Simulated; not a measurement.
# MnCl2 (1T sheet): Hubbard U and Hund's J by constrained RPA, part 2 of 3

How strongly is the local Coulomb interaction screened in MnCl2 (1T sheet)?

Non-magnetic LDA, then constrained RPA, plane waves, PAW.

So far. Step 3 (Constrained RPA: Mn t2g, bands v3 to v1, 6×6×1 mesh …): On the Mn t2g shell, screening brings the on-site interaction from 17.4 eV down to U = 2.96 eV.

## Step 4: Constrained RPA: Mn d, bands v3 to c2, 6×6×1 mesh, medium accuracy

Level of this step: constrained RPA on LDA, plane waves, PAW.

input.yaml reads:

```yaml
crystal:
  lattice:
    - [0.0, 2.29430317, 2.29430317]
    - [2.29430317, -2.29430317, 0.0]
    - [17.24906183, 17.24906183, -17.24906183]
  atoms:
    - { symbol: Mn, position: [0.0, 0.0, 0.3186163725] }
    - { symbol: Cl, position: [0.3333333333, 0.6666666667, 0.3613355455] }
    - { symbol: Cl, position: [0.6666666667, 0.3333333333, 0.2758971995] }
  periodic: [true, true, false]
kpoints:
  mp_grid: { grid: [12, 12, 1] }
hamiltonian:
  xc: lda
scf:
  occupations: { method: gaussian, width: 0.08 }
  n_extra_bands: 19
  max_iter: 150
  lower_state_search: "off"
output:
  crpa:
    kmesh: [6, 6, 1]
    target_bands: [v3, c2]
    projections: [{ species: Mn, l: d, shell: 3 }]
  local_orbitals:
    kmesh: [12, 12, 1]
    orbitals: [{ species: Mn, l: d, shell: 3 }]
    window: { bands: [v3, c2] }
    seedname: lo
```

Launch:

```
> dft run input.yaml --threads 4 --pin off --max-ram 14745MiB --backend cpu --events-out ev --progress --plain --runs-dir out
```

Numbers of over 12 decimals in the logs are rounded to 6 here.

Log:

```text
[...]
Crystal: 3 atoms, lattice volume = 272.388 Å³
Basis set: ecut = 420 eV, 5415 PW (Γ)
Bands: 34, of which v1, the nominal top of the filled ones, is band 15 counted from 1 (14 counted from 0)
Symmetry: 12 space group operations
[...]
k-points: 19 of 144
[...]
SCF iter   1: F=—  HF=-5930.804644 eV  |F-HF|=—  |Δ(HF+E_count)|=         —  Δρ=1.13e-2  dr2=1.27e-1  ethr=1.77e-3  ⟨swp⟩=10.5  Hψ=4793  notcnv=0  defer=170
[...]
SCF iter   9: F=-5930.771250 eV  HF=-5930.771250 eV  |F-HF|=3.63e-8  |Δ(HF+E_count)|=   3.16e-8  Δρ=3.95e-6  dr2=4.81e-8  ethr=3.45e-10  ⟨swp⟩=19.4  Hψ=5278  notcnv=0
SCF 1 converged in 9 iterations: F = -5930.771250 eV  dr2 = 4.81e-8
[...]
cRPA screening: q 1/36
cRPA screening: q 2/36
cRPA screening: q 8/36 (q-point 3)
cRPA screening: q 14/36 (q-point 4)
cRPA screening: q 17/36 (q-point 8)
cRPA screening: q 23/36 (q-point 9)
cRPA screening: q 35/36 (q-point 15)
SCF converged after 9 iterations
Free energy (F): -5930.771250 eV
[...]
Internal energy: -5930.735257 eV  (E = F + TS)
E sigma→0 (E₀):  -5930.753254 eV
Entropy (-TS):   -0.035994 eV (-11.998 meV/atom)
Fermi energy:    -4.584543 eV
[...]
--- Band table (eV; the first three rows and the last of 19) ---
  k-point 0: bands = [... 11 lower, -7.8959, -5.5714, -5.5714, -5.0803, -3.2618, -3.2618, -0.9161, -0.4414, ... 15 higher]
  k-point 1: bands = [... 11 lower, -8.0641, -5.5246, -5.4131, -5.0055, -3.4692, -3.3157, -0.7209, -0.3133, ... 15 higher]
  k-point 2: bands = [... 11 lower, -8.4318, -5.5608, -5.0919, -4.8136, -3.7696, -3.4186, -0.2403, 0.0439, ... 15 higher]
  k-point 18: bands = [... 11 lower, -9.7576, -5.1584, -4.6381, -4.6381, -3.5108, -3.5108, 1.7787, 2.6568, ... 15 higher]
  the weakly bound empty levels are not read free of the cell's end (no_gap_told)
[...]
χ-basis size per q: N_G = 939..1011
[...]
Site 0, 3D, 5 of 5 d orbitals (Wannier functions 1, 2, 3, 4, 5; wannier90's mr 1, 2, 3, 4, 5):
      screened: U = 4.9181 eV, U' = 4.0146 eV, J = 0.4434 eV
      screened d-shell averages: U_bar = F0 = 4.1953 eV, J_bar = 0.6241 eV
      screened, to within: U = 1.2e-2 eV, U' = 1.2e-2 eV, J = 8.3e-4 eV
      screened d-shell averages, to within: U_bar = 1.1e-2 eV, J_bar = 1.2e-3 eV
      bare: V = 17.4067 eV, V' = 16.1993 eV, J = 0.5608 eV
      bare d-shell averages: V_bar = F0 = 16.4407 eV, J_bar = 0.8023 eV
[...]
```

The job ended after 3.1 min (4 threads of Arm Neoverse V1, shared host; peak memory 1.6 GiB).

Numbers from this step:

```yaml
u: 4.918 eV
u_prime_inter_orbital: 4.015 eV
j: 0.4434 eV
bare_v: 17.41 eV
bare_j: 0.5608 eV
stated_bound_on_u: 0.01182 eV
u_over_bare_v: 0.2825
electrons_in_the_window: 5.000
head_of_the_constrained_inverse_dielectric_matrix: 0.7164
least_eigenvalue_of_the_projection_s_overlap: 0.6096
target_functions: 5
bands_in_the_sums: 34
r_m_s_miss_of_the_model_bands: 2.81e-4 eV
width_of_the_target_bands: 3.068 eV
weight_of_the_projected_orbitals_in_the_window: 0.8139
```

On the Mn d shell, screening brings the on-site interaction from 17.4 eV down to U = 4.92 eV.

Kanamori averages over each shell's functions. Crpa shells, by row:

| site | element | shell | orbitals | U (eV) | U' (eV) | J (eV) | bare V (eV) | bare V' (eV) | bare J (eV) | bound on U (eV) |
| --- | --- | --- | --- | --- | --- | --- | --- | --- | --- | --- |
| 1 | Mn | 3D | 5 | 4.918 | 4.015 | 0.4434 | 17.41 | 16.2 | 0.5608 | 0.01182 |

Density-density elements U_iijj, eV. U matrix, by row:

| orbital | Mn1 dz2 | Mn1 dxz | Mn1 dyz | Mn1 dx2-y2 | Mn1 dxy |
| --- | --- | --- | --- | --- | --- |
| Mn1 dz2 | 4.583 | 4.13 | 4.129 | 3.625 | 3.797 |
| Mn1 dxz | 4.13 | 5.141 | 4.137 | 3.908 | 4.137 |
| Mn1 dyz | 4.129 | 4.137 | 5.141 | 3.908 | 4.137 |
| Mn1 dx2-y2 | 3.625 | 3.908 | 3.908 | 4.583 | 4.24 |
| Mn1 dxy | 3.797 | 4.137 | 4.137 | 4.24 | 5.141 |

Exchange elements U_ijji, eV. J matrix, by row:

| orbital | Mn1 dz2 | Mn1 dxz | Mn1 dyz | Mn1 dx2-y2 | Mn1 dxy |
| --- | --- | --- | --- | --- | --- |
| Mn1 dz2 | - | 0.349 | 0.349 | 0.479 | 0.518 |
| Mn1 dxz | 0.349 | - | 0.507 | 0.462 | 0.507 |
| Mn1 dyz | 0.349 | 0.507 | - | 0.462 | 0.507 |
| Mn1 dx2-y2 | 0.479 | 0.462 | 0.462 | - | 0.293 |
| Mn1 dxy | 0.518 | 0.507 | 0.507 | 0.293 | - |

Projected local orbitals of the target window. The electronic bands at the labelled points (eV, zero at the Fermi level; # counts the bands kept):

| point | #1 | #2 | #3 | #4 | #5 |
| --- | --- | --- | --- | --- | --- |
| Γ | -0.99 | -0.99 | -0.50 | 1.32 | 1.32 |
| halfway | -1.11 | -0.24 | -0.06 | 0.82 | 1.13 |
| M | -1.40 | -0.07 | 0.06 | 1.32 | 1.67 |
| halfway | -0.91 | -0.06 | -0.02 | 0.99 | 1.50 |
| K | -0.57 | -0.05 | -0.05 | 1.07 | 1.07 |
| halfway | -0.73 | -0.47 | 0.05 | 0.76 | 1.10 |
| Γ | -0.99 | -0.99 | -0.50 | 1.32 | 1.32 |

The same for Kohn-Sham, solved directly:

| point | #1 | #2 | #3 | #4 | #5 |
| --- | --- | --- | --- | --- | --- |
| Γ | -0.99 | -0.99 | -0.50 | 1.32 | 1.32 |
| M | -1.40 | -0.07 | 0.06 | 1.32 | 1.67 |
| K | -0.57 | -0.05 | -0.05 | 1.07 | 1.07 |
| Γ | -0.99 | -0.99 | -0.50 | 1.32 | 1.32 |

The first set of electronic bands as a text plot (rows in eV):

```
    1.6 |                 *********
    1.5 |               **         **        *****
    1.3 |***              *****      *            **         ****
    1.2 | ******    ******     *      ***  **              *****
    1.1 |   **  ****            ***      **         **   **
    1.0 |           **             ******  **         ***  **
    0.8 |     **  **                         **       *****
    0.7 |       **                             *******
    0.6 |
    0.5 |
    0.3 |
    0.2 |
    0.1 |           **************                ****
   -0.1 |         **  ****************************    ***
   -0.2 |       ******                       **          **
   -0.3 |     **                               *****       **
   -0.4 |*****  **                                  **       ****
   -0.6 |     **                      *********       ***
   -0.7 |                            *         ************
   -0.8 |   **                      *                    ****
   -1.0 |*******                   *                         ****
   -1.1 |       ****              *
   -1.2 |           **          **
   -1.3 |             **********
         Γ                   M           K                      Γ
```

Onsite levels, by row:

| orbital | level less Fermi level (eV) |
| --- | --- |
| Mn1 dz2 | 1.054 |
| Mn1 dxz | -0.3637 |
| Mn1 dyz | -0.3637 |
| Mn1 dx2-y2 | 1.054 |
| Mn1 dxy | -0.3637 |

Largest distinct elements between sites. Hoppings, by row:

| from | to | cell | distance (Å) | t (eV) |
| --- | --- | --- | --- | --- |
| Mn1 dxy | Mn1 dxy | 0 -1 0 | 3.245 | -0.2617 |
| Mn1 dz2 | Mn1 dxy | 0 1 0 | 3.245 | 0.1968 |
| Mn1 dx2-y2 | Mn1 dyz | 1 0 0 | 3.245 | -0.1704 |
| Mn1 dx2-y2 | Mn1 dx2-y2 | 0 2 0 | 6.489 | 0.1044 |
| Mn1 dz2 | Mn1 dxz | 1 1 0 | 3.245 | 0.0984 |
| Mn1 dx2-y2 | Mn1 dx2-y2 | 0 -1 0 | 3.245 | -0.0935 |
| Mn1 dyz | Mn1 dyz | 0 -1 0 | 3.245 | 0.0739 |
| Mn1 dz2 | Mn1 dz2 | -2 -2 0 | 6.489 | 0.0684 |
| Mn1 dz2 | Mn1 dz2 | 1 1 0 | 3.245 | -0.0647 |
| Mn1 dz2 | Mn1 dx2-y2 | 2 0 0 | 6.489 | 0.0624 |
| Mn1 dyz | Mn1 dxy | 1 1 0 | 3.245 | -0.0519 |
| Mn1 dx2-y2 | Mn1 dz2 | -1 -1 0 | 3.245 | 0.0498 |

## Step 5: Constrained RPA: Mn t2g + anion p, bands v9 to v1, 6×6×1 mesh, medium accuracy

input.yaml, the sections that differ from step 4:

```yaml
output:
  crpa:
    kmesh: [6, 6, 1]
    target_bands: [v9, v1]
    projections:
      - { species: Mn, l: d, shell: 3, orbitals: [dxz, dyz, dxy] }
      - { species: Cl, l: p, shell: 3 }
  local_orbitals:
    kmesh: [12, 12, 1]
    orbitals:
      - { species: Mn, l: d, shell: 3, orbitals: [dxz, dyz, dxy] }
      - { species: Cl, l: p, shell: 3 }
    window: { bands: [v9, v1] }
    seedname: lo
# crystal, kpoints, hamiltonian, scf: as in step 4
```

Log:

```text
[...]
Crystal: 3 atoms, lattice volume = 272.388 Å³
Basis set: ecut = 420 eV, 5415 PW (Γ)
Bands: 34, of which v1, the nominal top of the filled ones, is band 15 counted from 1 (14 counted from 0)
Symmetry: 12 space group operations
[...]
k-points: 19 of 144
[...]
SCF iter   1: F=—  HF=-5930.804644 eV  |F-HF|=—  |Δ(HF+E_count)|=         —  Δρ=1.13e-2  dr2=1.27e-1  ethr=1.77e-3  ⟨swp⟩=10.5  Hψ=4793  notcnv=0  defer=170
[...]
SCF iter   9: F=-5930.771250 eV  HF=-5930.771250 eV  |F-HF|=3.63e-8  |Δ(HF+E_count)|=   3.16e-8  Δρ=3.95e-6  dr2=4.81e-8  ethr=3.45e-10  ⟨swp⟩=19.4  Hψ=5278  notcnv=0
SCF 1 converged in 9 iterations: F = -5930.771250 eV  dr2 = 4.81e-8
[...]
cRPA screening: q 1/36
cRPA screening: q 2/36
cRPA screening: q 6/36 (q-point 3)
cRPA screening: q 10/36 (q-point 4)
cRPA screening: q 12/36 (q-point 8)
cRPA screening: q 14/36 (q-point 9)
cRPA screening: q 18/36 (q-point 10)
cRPA screening: q 22/36 (q-point 11)
cRPA screening: q 26/36 (q-point 12)
cRPA screening: q 28/36 (q-point 15)
cRPA screening: q 30/36 (q-point 16)
cRPA screening: q 34/36 (q-point 17)
cRPA screening: q 36/36 (q-point 22)
SCF converged after 9 iterations
Free energy (F): -5930.771250 eV
[...]
Internal energy: -5930.735257 eV  (E = F + TS)
E sigma→0 (E₀):  -5930.753254 eV
Entropy (-TS):   -0.035994 eV (-11.998 meV/atom)
Fermi energy:    -4.584543 eV
[...]
--- Band table (eV; the first three rows and the last of 19) ---
  k-point 0: bands = [... 11 lower, -7.8959, -5.5714, -5.5714, -5.0803, -3.2618, -3.2618, -0.9161, -0.4414, ... 15 higher]
  k-point 1: bands = [... 11 lower, -8.0641, -5.5246, -5.4131, -5.0055, -3.4692, -3.3157, -0.7209, -0.3133, ... 15 higher]
  k-point 2: bands = [... 11 lower, -8.4318, -5.5608, -5.0919, -4.8136, -3.7696, -3.4186, -0.2403, 0.0439, ... 15 higher]
  k-point 18: bands = [... 11 lower, -9.7576, -5.1584, -4.6381, -4.6381, -3.5108, -3.5108, 1.7787, 2.6568, ... 15 higher]
  the weakly bound empty levels are not read free of the cell's end (no_gap_told)
[...]
χ-basis size per q: N_G = 939..1011
[...]
Each shell's averages of U are screened by what lies outside the whole window alone: parameters of one model of all the shells.
    Site 0, 3D, 3 of 5 d orbitals (Wannier functions 1, 2, 3; wannier90's mr 2, 3, 5):
      screened: U = 3.2375 eV, U' = 2.2691 eV, J = 0.4581 eV
      screened, to within: U = 5.1e-3 eV, U' = 5.1e-3 eV, J = 8.9e-4 eV
      bare: V = 19.0012 eV, V' = 17.6240 eV, J = 0.6781 eV
    Site 1, 3P, 3 of 3 p orbitals (Wannier functions 4, 5, 6; wannier90's mr 1, 2, 3):
      screened: U = 4.3799 eV, U' = 3.3790 eV, J = 0.4384 eV
      screened, to within: U = 7.7e-3 eV, U' = 7.7e-3 eV, J = 7.3e-4 eV
      bare: V = 13.4447 eV, V' = 11.7892 eV, J = 0.6818 eV
    Site 2, 3P, 3 of 3 p orbitals (Wannier functions 7, 8, 9; wannier90's mr 1, 2, 3):
      screened: U = 4.3799 eV, U' = 3.3790 eV, J = 0.4384 eV
      screened, to within: U = 7.7e-3 eV, U' = 7.7e-3 eV, J = 7.3e-4 eV
      bare: V = 13.4447 eV, V' = 11.7892 eV, J = 0.6818 eV
[...]
```

It took 7 min on 4 threads; peak memory 1.7 GiB; 27 min of CPU time.

Numbers from this step:

```
U                                                 : 3.237 eV
U prime (inter-orbital)                           : 2.269 eV
J                                                 : 0.4581 eV
bare V                                            : 19.00 eV
bare J                                            : 0.6781 eV
stated bound on U                                 : 0.005001 eV
U over bare V                                     : 0.1704
electrons in the window                           : 17.00
head of the constrained inverse dielectric matrix : 0.5603
least eigenvalue of the projection's overlap      : 0.5549
target functions                                  : 9
bands in the sums                                 : 30
r.m.s. miss of the model bands                    : 1.83e-4 eV
width of the target bands                         : 8.224 eV
weight of the projected orbitals in the window    : 0.9657
```

On the Mn t2g shell, screening brings the on-site interaction from 19.0 eV down to U = 3.24 eV.

Kanamori averages over each shell's functions. Crpa shells, by row:

| site | element | shell | orbitals | U (eV) | U' (eV) | J (eV) | bare V (eV) | bare V' (eV) | bare J (eV) | bound on U (eV) |
| --- | --- | --- | --- | --- | --- | --- | --- | --- | --- | --- |
| 1 | Mn | 3D | 3 | 3.237 | 2.269 | 0.4581 | 19 | 17.62 | 0.6781 | 0.005001 |
| 2 | Cl | 3P | 3 | 4.38 | 3.379 | 0.4384 | 13.44 | 11.79 | 0.6818 | 0.007624 |
| 3 | Cl | 3P | 3 | 4.38 | 3.379 | 0.4384 | 13.44 | 11.79 | 0.6818 | 0.007624 |

Density-density elements U_iijj, eV. U matrix, by row:

| orbital | Mn1 dxz | Mn1 dyz | Mn1 dxy | Cl2 pz | Cl2 px | Cl2 py | Cl3 pz | Cl3 px | Cl3 py |
| --- | --- | --- | --- | --- | --- | --- | --- | --- | --- |
| Mn1 dxz | 3.237 | 2.269 | 2.269 | 1.478 | 1.715 | 1.441 | 1.715 | 1.478 | 1.441 |
| Mn1 dyz | 2.269 | 3.237 | 2.269 | 1.336 | 1.485 | 1.336 | 1.715 | 1.441 | 1.478 |
| Mn1 dxy | 2.269 | 2.269 | 3.237 | 1.441 | 1.715 | 1.478 | 1.485 | 1.336 | 1.336 |
| Cl2 pz | 1.478 | 1.336 | 1.441 | 4.38 | 3.379 | 3.379 | 1.326 | 1.359 | 1.264 |
| Cl2 px | 1.715 | 1.485 | 1.715 | 3.379 | 4.38 | 3.379 | 1.359 | 1.326 | 1.264 |
| Cl2 py | 1.441 | 1.336 | 1.478 | 3.379 | 3.379 | 4.38 | 1.264 | 1.264 | 1.208 |
| Cl3 pz | 1.715 | 1.715 | 1.485 | 1.326 | 1.359 | 1.264 | 4.38 | 3.379 | 3.379 |
| Cl3 px | 1.478 | 1.441 | 1.336 | 1.359 | 1.326 | 1.264 | 3.379 | 4.38 | 3.379 |
| Cl3 py | 1.441 | 1.478 | 1.336 | 1.264 | 1.264 | 1.208 | 3.379 | 3.379 | 4.38 |

Exchange elements U_ijji, eV. J matrix, by row:

| orbital | Mn1 dxz | Mn1 dyz | Mn1 dxy | Cl2 pz | Cl2 px | Cl2 py | Cl3 pz | Cl3 px | Cl3 py |
| --- | --- | --- | --- | --- | --- | --- | --- | --- | --- |
| Mn1 dxz | - | 0.458 | 0.458 | 0.03 | 0.099 | 0.006 | 0.099 | 0.03 | 0.006 |
| Mn1 dyz | 0.458 | - | 0.458 | 0.003 | 0.057 | 0.003 | 0.099 | 0.006 | 0.03 |
| Mn1 dxy | 0.458 | 0.458 | - | 0.006 | 0.099 | 0.03 | 0.057 | 0.003 | 0.003 |
| Cl2 pz | 0.03 | 0.003 | 0.006 | - | 0.438 | 0.438 | 0.006 | 0.014 | 0.003 |
| Cl2 px | 0.099 | 0.057 | 0.099 | 0.438 | - | 0.438 | 0.014 | 0.006 | 0.003 |
| Cl2 py | 0.006 | 0.003 | 0.03 | 0.438 | 0.438 | - | 0.003 | 0.003 | 0 |
| Cl3 pz | 0.099 | 0.099 | 0.057 | 0.006 | 0.014 | 0.003 | - | 0.438 | 0.438 |
| Cl3 px | 0.03 | 0.006 | 0.003 | 0.014 | 0.006 | 0.003 | 0.438 | - | 0.438 |
| Cl3 py | 0.006 | 0.03 | 0.003 | 0.003 | 0.003 | 0 | 0.438 | 0.438 | - |

Projected local orbitals of the target window. The electronic bands at the labelled points (eV, zero at the Fermi level; # counts the bands kept):

| point | #6 | #7 | #8 | #9 |
| --- | --- | --- | --- | --- |
| Γ | -3.31 | -0.99 | -0.99 | -0.50 |
| halfway | -4.05 | -1.11 | -0.24 | -0.06 |
| M | -4.75 | -1.40 | -0.07 | 0.06 |
| halfway | -5.07 | -0.91 | -0.06 | -0.02 |
| K | -5.17 | -0.57 | -0.05 | -0.05 |
| halfway | -4.10 | -0.73 | -0.47 | 0.05 |
| Γ | -3.31 | -0.99 | -0.99 | -0.50 |

The same for Kohn-Sham, solved directly:

| point | #6 | #7 | #8 | #9 |
| --- | --- | --- | --- | --- |
| Γ | -3.31 | -0.99 | -0.99 | -0.50 |
| M | -4.75 | -1.40 | -0.07 | 0.06 |
| K | -5.17 | -0.57 | -0.05 | -0.05 |
| Γ | -3.31 | -0.99 | -0.99 | -0.50 |

The first set of electronic bands as a text plot (rows in eV, shown from -8.0 to 0.1 only):

```
   -0.1 |       *******************************************
   -0.4 |*********                      *****  **********  ******
   -0.8 | ****                     *****     *******************
   -1.1 |***  **********        ***                          ****
   -1.4 |               ********
   -1.8 |
   -2.1 |
   -2.5 |
   -2.8 |
   -3.1 |
   -3.5 |*****                                               ****
   -3.8 |   ******                                    *******
   -4.1 | ************                              **   *******
   -4.5 |*    **    ****                       *****  ***       *
   -4.8 |               ********             **     **   **
   -5.1 |       **          *****************     **
   -5.5 |****************************        *****  *************
   -5.8 |   **    **  ****        ** ********     ****     **
   -6.2 |     **    **              *          ***       **
   -6.5 |       **                   *       **       ***
   -6.8 |         ******              ***  **       *****
   -7.2 |   ******  **  ****************************     ****
   -7.5 |***          **             ***   ****              ****
   -7.8 |               **        ***
         Γ                   M           K                      Γ
```

[end of part 2 of 3]

[Paths, hosts, dates, memory and timing lines, banners, echoed tables and standing remarks are left out of the program output.]

[Logs are printed without paths, hosts, clocks, repeated set-up lines and the standing remarks that a program may print on its own settings, such as how far it seeks lower states.]

[Runs of the session that timed out or met a known fault of the program may be left out.]

[Hosts, paths, dates, database ids (printed as entryN), source tags and the programs' standing remarks are cut or masked in the printed files.]
